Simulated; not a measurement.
# Puckered GeSe bilayer (AA) in a perpendicular field

What dipole does a perpendicular field induce in the puckered GeSe bilayer (AA), and does the gap follow? A positive field points along +c.

Main program and level: unnamed code; plane-wave DFT, PBE-D3(BJ), built-in PAW.

Most raw output is cut from this account.

## Step 1: The structure

The cell holds 8 atoms: 4 Ge and 4 Se. Cell: a = 4.260 Å, b = 3.980 Å, c = 47.392 Å, α = 90.0°, β = 90.0°, γ = 90.0°. Regions: layer 1: puckered GeSe, 4 atoms (2 Ge and 2 Se); layer 2: puckered GeSe, 4 atoms (2 Ge and 2 Se). Vacuum lies along c.

## Step 2: Relaxation

The starting cell is a guess, so the in-plane lattice and the atoms are relaxed first, with the slab cut off from its images along the normal.

input.yaml reads:

```yaml
crystal:
  lattice:
    - [4.26, 0.0, 0.0]
    - [0.0, 3.98, 0.0]
    - [0.0, 0.0, 47.3920000006]
  atoms:
    - { symbol: Ge, position: [0.06, 0.0, 0.4135719109] }
    - { symbol: Se, position: [0.44, 0.5, 0.4156819716] }
    - { symbol: Se, position: [0.94, 0.0, 0.4662390277] }
    - { symbol: Ge, position: [0.56, 0.5, 0.4683490885] }
    - { symbol: Ge, position: [0.06, 0.0, 0.5316509115] }
    - { symbol: Se, position: [0.44, 0.5, 0.5337609723] }
    - { symbol: Se, position: [0.94, 0.0, 0.5843180284] }
    - { symbol: Ge, position: [0.56, 0.5, 0.5864280891] }
  periodic: [true, true, false]
kpoints:
  mp_grid: { grid: [8, 8, 1] }
hamiltonian:
  xc: pbe
  dispersion: d3bj
scf:
  occupations: { method: fermi_dirac, width: 0.05 }
  convergence: { dr2_threshold: 1.0e-09 }
relax:
  f_tol: 0.004
  max_steps: 90
  cell: {}
output:
  write_potential: true
  write_density: true
  volumetric_format: npy
```

Launch:

```
$ dft run input.yaml --threads 4 --pin off --max-ram 8192MiB --backend cpu --events-out ev --progress --plain --runs-dir out
```

Elapsed: 7.9 min, on 4 threads of Intel Xeon at 2.50GHz (Skylake/Cascade Lake), shared host; peak memory 2.2 GiB.

Step by step:

```csv
step,energy less that of the first step (eV),largest force component (eV/Å),volume (Å³)
1,0.0000,0.5622,803.52
2,-0.2037,0.1017,798.47
3,-0.2213,0.0705,796.56
4,-0.2246,0.0304,796.99
5,-0.2252,0.0141,796.23
6,-0.2257,0.0080,796.33
7,-0.2258,0.0023,795.98
8*,-0.2256,0.0023,795.98
```

Relaxation steps marked * repeat the geometry before them on a plane-wave basis chosen anew for their cell, so energy and pressure can jump there.

The run keeps the 4 symmetry operations that it works with, so distortions that break them were not tested.

```csv
cell as run,before,after,change
a (Å),4.260,4.254,-0.1 %
b (Å),3.980,3.948,-0.8 %
```

The atoms that moved most (Å, along periodic axes as changes of fractional coordinates times the final cell, across vacuum about the mean position):

```csv
atom,dx,dy,dz,length
Se2,0.066,0.000,-0.227,0.236
Se7,0.066,0.000,0.227,0.236
Ge4,-0.084,0.000,-0.156,0.177
Ge5,-0.084,0.000,0.156,0.177
Se6,0.078,0.000,-0.018,0.080
Se3,0.078,0.000,0.018,0.080
Ge8,-0.061,0.000,0.034,0.069
Ge1,-0.061,0.000,-0.034,0.069
```

The lattice constant a goes from 4.260 to 4.254 Å.

## Step 3: Single point, field 0, start network

A sawtooth potential applies the field, turning back in the middle of the vacuum. With the dipole correction the typed value is the field outside the slab. The induced dipole is small, so the SCF threshold is tight.

The cell differs from the one that the last finished run ended in (c 47.392 → 26.446 Å).

input.yaml reads:

```yaml
crystal:
  lattice:
    - [4.2537945999, 0.0, 0.0]
    - [0.0, 3.9483940563, 0.0]
    - [0.0, 0.0, 26.4462486455]
  atoms:
    - { symbol: Ge, position: [0.0457670497, 0.0, 0.3438328204] }
    - { symbol: Se, position: [0.4554800916, 0.5, 0.3403129162] }
    - { symbol: Se, position: [0.9584283741, 0.0, 0.4401674573] }
    - { symbol: Ge, position: [0.5403244846, 0.5, 0.4373853276] }
    - { symbol: Ge, position: [0.0403244846, 0.0, 0.5626146724] }
    - { symbol: Se, position: [0.4584283741, 0.5, 0.5598325427] }
    - { symbol: Se, position: [0.9554800916, 0.0, 0.6596870838] }
    - { symbol: Ge, position: [0.5457670497, 0.5, 0.6561671796] }
kpoints:
  mp_grid: { grid: [10, 12, 1] }
  band_path:
    path:
      - [0, 0, 0]
      - [0.5, 0, 0]
      - [0.5, 0.5, 0]
      - [0, 0, 0]
      - [0, 0.5, 0]
      - [0.5, 0.5, 0]
    npoints: 16
hamiltonian:
  xc: pbe
  dispersion: d3bj
scf:
  occupations: { method: fermi_dirac, width: 0.02585 }
  convergence: { dr2_threshold: 1.0e-10 }
efield:
  axis: 3
  dipole_correction: true
  ramp_position: 0.97
  ramp_width: 0.06
  amplitude: 0
output:
  dos: { projected: true, e_range: [-6, 5] }
  write_potential: true
  write_density: true
  volumetric_format: npy
  elf: true
```

It took 2.2 min on 4 threads; peak memory 2.2 GiB; 7.9 min of CPU time.

This step gave:

| Item | Value |
| --- | --- |
| gap on the k-mesh | 0.9667 eV |
| dipole along the normal | -2.90e-7 e·Å |
| gap along the path | 0.9667 eV |
| smallest direct gap along the path | 1.063 eV |
| ionisation energy, upper face | 4.579 eV |
| electron affinity, upper face | 3.612 eV |
| gap, the smaller of path and mesh | 0.9667 eV |

Running mean over a fixed 2.8 Å (it still follows the layers) of the planar mean; the ramp of the sawtooth is left out. Electron's electrostatic potential energy less the Fermi level against z:

```csv
z (Å),electron's electrostatic potential energy less the Fermi level (eV)
3.5,4.08
4.0,4.08
4.5,4.08
5.0,4.08
5.5,4.07
6.0,4.03
6.5,3.84
7.0,3.03
7.5,1.19
8.0,-1.02
8.5,-2.61
9.0,-3.17
9.5,-3.66
10.0,-4.29
10.5,-4.40
11.0,-3.94
11.5,-3.39
12.0,-3.04
12.5,-2.15
13.0,-1.29
13.5,-1.34
14.0,-2.28
14.5,-3.09
15.0,-3.43
15.5,-4.01
16.0,-4.43
16.5,-4.24
17.0,-3.59
17.5,-3.13
18.0,-2.50
18.5,-0.800
19.0,1.42
19.5,3.18
20.0,3.88
20.5,4.04
21.0,4.07
21.5,4.08
22.0,4.08
22.5,4.08
23.0,4.08
```

The density of states has structure finer than the step of the table below, so its rows give means over 0.2 eV, whole bins alone (the curve runs from -6 to 2.46 eV). Peaks (eV: height): -3.90: 9.67, -2.94: 8.89, -2.75: 8.45, -1.15: 8.14, 0.92: 8.76, 1.94: 8.28, 2.35: 7.68.

The density of states by energy, zero at the Fermi level of the run, which the smearing sets inside the gap; means over each step:

```csv
energy (eV),density of states (states/eV a cell)
-5.8,0
-5.6,0.344
-5.4,2.53
-5.2,2.28
-5.0,4.18
-4.8,3.53
-4.6,2.96
-4.4,4.69
-4.2,5.70
-4.0,6.36
-3.8,7.55
-3.6,5.97
-3.4,5.53
-3.2,6.33
-3.0,7.48
-2.8,7.22
-2.6,6.82
-2.4,4.35
-2.2,2.66
-2.0,4.84
-1.8,4.97
-1.6,5.51
-1.4,5.58
-1.2,5.82
-1.0,4.45
-0.8,1.57
-0.6,0.417
-0.4,0.00179
-0.2,0
0.0,0
0.2,0
0.4,0.00823
0.6,0.749
0.8,3.84
1.0,5.01
1.2,4.70
1.4,5.28
1.6,5.58
1.8,6.19
2.0,6.84
2.2,6.96
```

Projected DOS per atom over height of the atomic layer and energy from the Fermi level. Layers: GeSe GeSe GeSe GeSe from below.

Ten even steps from '0' (0.00 states/eV) to '9' (0.95 states/eV), each cell a mean:
```
8888
8778
7667
5555
3333
0000
0000
0000
2222
7667
7667
6666
5445
9889
8998
7777
9999
6776
3443
4444
2222
0000
```
Columns: height of the atomic layer (Å) from 9.05 to 17.4 (not evenly spaced); rows upwards: energy from the Fermi level (eV) from -5.96 to 2.41.

The electronic bands at the labelled points (eV, zero at the Fermi level of the run, which the smearing sets inside the gap):

```csv
point,band 57,band 58,band 59,band 60,band 61,band 62,band 63,band 64
Γ,-2.47,-2.33,-1.59,-1.16,0.98,1.89,2.18,2.33
halfway,-2.19,-1.42,-1.29,-1.17,0.92,1.59,1.62,2.23
X,-0.98,-0.98,-0.83,-0.83,0.89,0.89,1.07,1.07
halfway,-2.16,-2.16,-1.78,-1.78,1.85,1.85,2.84,2.84
S,-2.95,-2.95,-1.87,-1.87,2.17,2.17,2.78,2.78
halfway,-1.91,-1.74,-1.22,-0.85,0.87,1.27,1.44,1.76
Γ,-2.47,-2.33,-1.59,-1.16,0.98,1.89,2.18,2.33
halfway,-2.11,-1.57,-1.45,-1.12,0.85,1.56,1.56,2.06
Y,-1.49,-1.49,-1.13,-1.13,0.62,0.62,1.04,1.04
halfway,-2.50,-2.50,-1.81,-1.81,1.78,1.78,2.53,2.53
S,-2.95,-2.95,-1.87,-1.87,2.17,2.17,2.78,2.78
```

Electrostatic potential energy in the ca plane at fractional y = 0.000, with atoms of Ge and Se within 0.2 Å of it. With pseudopotentials it is smooth inside the atoms' cores, unlike the true potential.

Ten even steps from '0' (-32 eV) to '9' (6 eV), each cell a mean:
```
99999999999999999998510037735763699851003773
99999999999999999999864578853443799985447885
99999999999999999999988899985457999998888998
99999999999999999999999999998889999999999999
99999999999999999999999999999999999999999999
99999999999999999999999999999999999999999999
99999999999999999999999999999999999999999999
99999999999999999999876789999999999987778999
99999999999999999998631158987678999863125899
99999999999999999997300016863335899830001687
99999999999999999997300016744653699730001674
```
Columns run along c (16.0 Å, from fractional 0.04 to 0.64 of the cell; values clipped at the 3rd and 97th percentile), rows up along a (4.3 Å). Atoms in or near the plane, at fractional coordinates: Ge at (0.34, 0.05), Se at (0.44, 0.96), Ge at (0.56, 0.04).

ELF in the ca plane at fractional y = 0.000, with atoms of Ge and Se within 0.2 Å of it. It is the smooth field of the valence electrons, not physical close to the nuclei.

Values, 6 rows by 16 columns, each cell a mean:
```
0.00 0.00 0.00 0.00 0.00 0.04 0.52 0.63 0.35 0.56 0.49 0.70 0.35 0.50 0.35 0.62
0.00 0.00 0.00 0.00 0.00 0.00 0.10 0.38 0.31 0.28 0.66 0.59 0.12 0.36 0.26 0.37
0.00 0.00 0.00 0.00 0.00 0.00 0.01 0.04 0.05 0.05 0.21 0.13 0.02 0.05 0.05 0.08
0.00 0.00 0.00 0.00 0.00 0.00 0.02 0.12 0.16 0.07 0.11 0.08 0.02 0.13 0.14 0.06
0.00 0.00 0.00 0.00 0.00 0.01 0.17 0.38 0.27 0.32 0.64 0.59 0.16 0.35 0.28 0.36
0.00 0.00 0.00 0.00 0.00 0.04 0.52 0.42 0.11 0.57 0.62 0.77 0.36 0.29 0.17 0.64
```
Columns run along c (16.0 Å, from fractional 0.04 to 0.64 of the cell), rows up along a (4.3 Å). Atoms in or near the plane, at fractional coordinates: Ge at (0.34, 0.05), Se at (0.44, 0.96), Ge at (0.56, 0.04).

Valence density in the ca plane at fractional y = 0.000, with atoms of Ge and Se within 0.2 Å of it. It is the smooth field of the valence electrons, not physical close to the nuclei.

Ten steps, logarithmic in the rise over the least value, from '0' (0 e/Å³) to '9' (41 e/Å³), each cell a mean:
```
00000000000000000000135421126984100014652112
00000000000000000000011110124652100011211011
00000000000000000000000000011221000000000001
00000000000000000000000000000100000000000000
00000000000000000000000000000000000000000000
00000000000000000000000000000000000000000000
00000000000000000000000000000000000000000000
00000000000000000000001000000000000000100000
00000000000000000000123210001111000012321000
00000000000000000000258731112432100025863111
00000000000000000001269831126874100126983112
```
Columns run along c (16.0 Å, from fractional 0.04 to 0.64 of the cell), rows up along a (4.3 Å). Atoms in or near the plane, at fractional coordinates: Ge at (0.34, 0.05), Se at (0.44, 0.96), Ge at (0.56, 0.04).

The gap is 0.97 eV, with the valence edge 4.58 eV and the conduction edge 3.61 eV under the upper vacuum level.

## Step 4: Single point, field 0.05 V/Å

Edit input.yaml of step 3 so:

```diff
@@ -36,5 +36,4 @@
   ramp_width: 0.06
-  amplitude: 0
+  amplitude: 0.05
 output:
-  dos: { projected: true, e_range: [-6, 5] }
   write_potential: true
@@ -42,2 +41 @@
   volumetric_format: npy
-  elf: true
```

The job ended after 4.2 min (4 threads; peak memory 1.8 GiB; 12 min of CPU time).

The dipole is 0.0490 e·Å, and the gap 0.957 eV.

## Step 5: Atoms held, field -0.05 V/Å

Edit input.yaml of step 4 so:

```diff
@@ -36,3 +36,3 @@
   ramp_width: 0.06
-  amplitude: 0.05
+  amplitude: -0.05
 output:
```

Elapsed: 4.3 min, on 4 threads; peak memory 1.8 GiB; 12 min of CPU time.

The dipole is -0.0490 e·Å, and the gap 0.957 eV.

## Step 6: Single point, field 0.1 V/Å

Edit input.yaml of step 5 so:

```diff
@@ -34,5 +34,5 @@
   dipole_correction: true
-  ramp_position: 0.97
-  ramp_width: 0.06
-  amplitude: -0.05
+  ramp_position: 0.9584
+  ramp_width: 0.0832
+  amplitude: 0.1
 output:
```

The job ended after 5 min (4 threads; peak memory 1.9 GiB; 13 min of CPU time).

The dipole is 0.0980 e·Å, and the gap 0.945 eV.

## Step 7: Atoms held, field -0.1 V/Å

Edit input.yaml of step 6 so:

```diff
@@ -36,3 +36,3 @@
   ramp_width: 0.0832
-  amplitude: 0.1
+  amplitude: -0.1
 output:
```

Wall time 5.1 min (4 threads); peak memory 1.8 GiB.

The dipole is -0.0980 e·Å, and the gap 0.945 eV.

## Step 8: Atoms held, field 0.2 V/Å

Edit input.yaml of step 7 so:

```diff
@@ -36,3 +36,3 @@
   ramp_width: 0.0832
-  amplitude: -0.1
+  amplitude: 0.2
 output:
```

Wall time 4.6 min (4 threads); peak memory 1.8 GiB; 12 min of CPU time.

The dipole is 0.196 e·Å, and the gap 0.917 eV.

## Step 9: Atoms held, field -0.2 V/Å

Edit input.yaml of step 8 so:

```diff
@@ -36,3 +36,3 @@
   ramp_width: 0.0832
-  amplitude: 0.2
+  amplitude: -0.2
 output:
```

It took 4.8 min on 4 threads; peak memory 1.8 GiB.

The dipole is -0.196 e·Å, and the gap 0.917 eV.

## Step 10: Atoms held, field 0.3 V/Å

Edit input.yaml of step 9 so:

```diff
@@ -34,5 +34,5 @@
   dipole_correction: true
-  ramp_position: 0.9584
-  ramp_width: 0.0832
-  amplitude: -0.2
+  ramp_position: 0.9557
+  ramp_width: 0.0886
+  amplitude: 0.3
 output:
```

Wall time 4.9 min (4 threads); peak memory 1.8 GiB.

The dipole is 0.294 e·Å, and the gap 0.885 eV.

## Step 11: Atoms held, field -0.3 V/Å

Edit input.yaml of step 10 so:

```diff
@@ -36,3 +36,3 @@
   ramp_width: 0.0886
-  amplitude: 0.3
+  amplitude: -0.3
 output:
```

The job ended after 5.1 min (4 threads; peak memory 1.8 GiB; 13 min of CPU time).

The dipole is -0.294 e·Å, and the gap 0.885 eV.

## Step 12: Atoms held, field 0.4 V/Å

Edit input.yaml of step 11 so:

```diff
@@ -34,5 +34,5 @@
   dipole_correction: true
-  ramp_position: 0.9557
-  ramp_width: 0.0886
-  amplitude: -0.3
+  ramp_position: 0.9206
+  ramp_width: 0.1588
+  amplitude: 0.4
 output:
```

Elapsed: 4.9 min, on 4 threads; peak memory 1.8 GiB.

The dipole is 0.392 e·Å, and the gap 0.851 eV.

## Step 13: Single point, field -0.4 V/Å

Edit input.yaml of step 12 so:

```diff
@@ -36,3 +36,3 @@
   ramp_width: 0.1588
-  amplitude: 0.4
+  amplitude: -0.4
 output:
```

Wall time 5 min (4 threads); peak memory 1.8 GiB; 14 min of CPU time.

The dipole is -0.392 e·Å, and the gap 0.851 eV.

## Step 14: Response, atoms held

This step: plane-wave DFT, PBE-D3(BJ), built-in PAW; response to a field along the normal, atoms held.

The dipoles give the slope, and the difference of two potentials shows where the field is screened.

This step gave:

* equivalent conductor thickness p/(ε₀AE): 10.56 Å
* distance between the outer atoms: 8.446 Å

Dipole of the cell against applied field:

```csv
applied field (V/Å),dipole of the cell (e·Å)
-0.400,-0.392
-0.300,-0.294
-0.200,-0.196
-0.100,-0.0980
-0.050,-0.0490
0.000,0
0.050,0.0490
0.100,0.098
0.200,0.196
0.300,0.294
0.400,0.392
```

Local field over the applied field, running mean. From the potentials at -0.05 and 0.05 V/Å; running mean over 2.8 Å. Local field over applied field against z:

z (Å), local field over applied field and a bar:
```
        5      0.993 ##############################
        6      0.947 ############################
        7      0.737 ######################
        8      0.401 ############
        9      0.121 ###
       10      0.031 
       11      0.026 
       12      0.093 ##
       13      0.132 ###
       14      0.122 ###
       15      0.047 #
       16      0.029 
       17      0.053 #
       18      0.264 #######
       19      0.585 #################
       20      0.883 ##########################
       21      0.982 ##############################
       22      0.998 ##############################
```

Electrons, planar mean, per unit field. Table of induced electron density by z:

z (Å), induced electron density (e/Å³ per V/Å) and a bar from the least value:
```
      4.5    0.00001 ###############
      5.0    0.00003 ###############
      5.5    0.00008 ###############
      6.0    0.00021 ################
      6.5    0.00056 #################
      7.0    0.00139 ####################
      7.5    0.00295 ##########################
      8.0    0.00409 ##############################
      8.5    0.00171 #####################
      9.0   -0.00046 #############
      9.5    0.00003 ###############
     10.0    0.00015 ################
     10.5   -0.00014 ###############
     11.0    0.00009 ###############
     11.5    0.00040 #################
     12.0   -0.00049 #############
     12.5   -0.00193 ########
     13.0   -0.00081 ############
     13.5    0.00100 ###################
     14.0    0.00188 ######################
     14.5    0.00028 ################
     15.0   -0.00040 ##############
     15.5   -0.00004 ###############
     16.0    0.00013 ################
     16.5   -0.00019 ##############
     17.0    0.00005 ###############
     17.5    0.00043 #################
     18.0   -0.00212 #######
     18.5   -0.00411 
     19.0   -0.00276 #####
     19.5   -0.00127 ##########
     20.0   -0.00051 #############
     20.5   -0.00019 ##############
     21.0   -0.00007 ###############
     21.5   -0.00002 ###############
     22.0   -0.00001 ###############
```

The smaller of the gaps on the path and on the k-mesh, counted as 0 under 0.03 eV. Gap against applied field:

```csv
applied field (V/Å),gap (eV)
-0.400,0.851
-0.300,0.885
-0.200,0.917
-0.100,0.945
-0.050,0.957
0.000,0.967
0.050,0.957
0.100,0.945
0.200,0.917
0.300,0.885
0.400,0.851
```

By hand: between -0.05 and 0.05 V/Å the dipole changes by 0.09803 e·Å, a slope of 0.9803 e·Å²/V. A perfect conductor of thickness t has p = ε₀AEt, so t = 180.95 × 0.9803 / 16.796 = 10.56 Å (e/ε₀ = 180.95 V·Å, A in Å²).

The induced dipole is that of a conductor 10.56 Å thick.

## Step 15: Outcome

```
gap without field                          : 0.967 eV
ionisation energy, upper face              : 4.58 eV
electron affinity, upper face              : 3.61 eV
equivalent conductor thickness, atoms held : 10.6 Å
```

**Reading.** The induced dipole equals that of a perfect conductor 10.56 Å thick, while the outer atoms lie 8.45 Å apart; an out-of-plane ε follows only once a thickness t is chosen, by 1 − 1/ε = 10.56 Å / t. The gap goes from 0.97 eV to 0.85 eV at -0.4 V/Å. With the field reversed the gap is 0.85 eV at 0.4 V/Å. Semilocal functionals give gaps that are too small, and excitons are not included. Spin-orbit coupling is left out.

[Logs are printed without paths, hosts, clocks, repeated set-up lines and the standing remarks that a program may print on its own settings, such as how far it seeks lower states.]

[Hosts, paths, dates, database ids (printed as entryN), source tags and the programs' standing remarks are cut or masked in the printed files.]

[Maps of the electrostatic potential energy from the program leave out the sawtooth potential of an applied field or a dipole correction, so their vacuum need not be flat; planar profiles and work functions include it.]

[The density of states shown here was stored with 400 of the rows of the run's finer table, so its peaks can read low, often by over a quarter, or be missed, and its means over a window can be off by a tenth or more.]
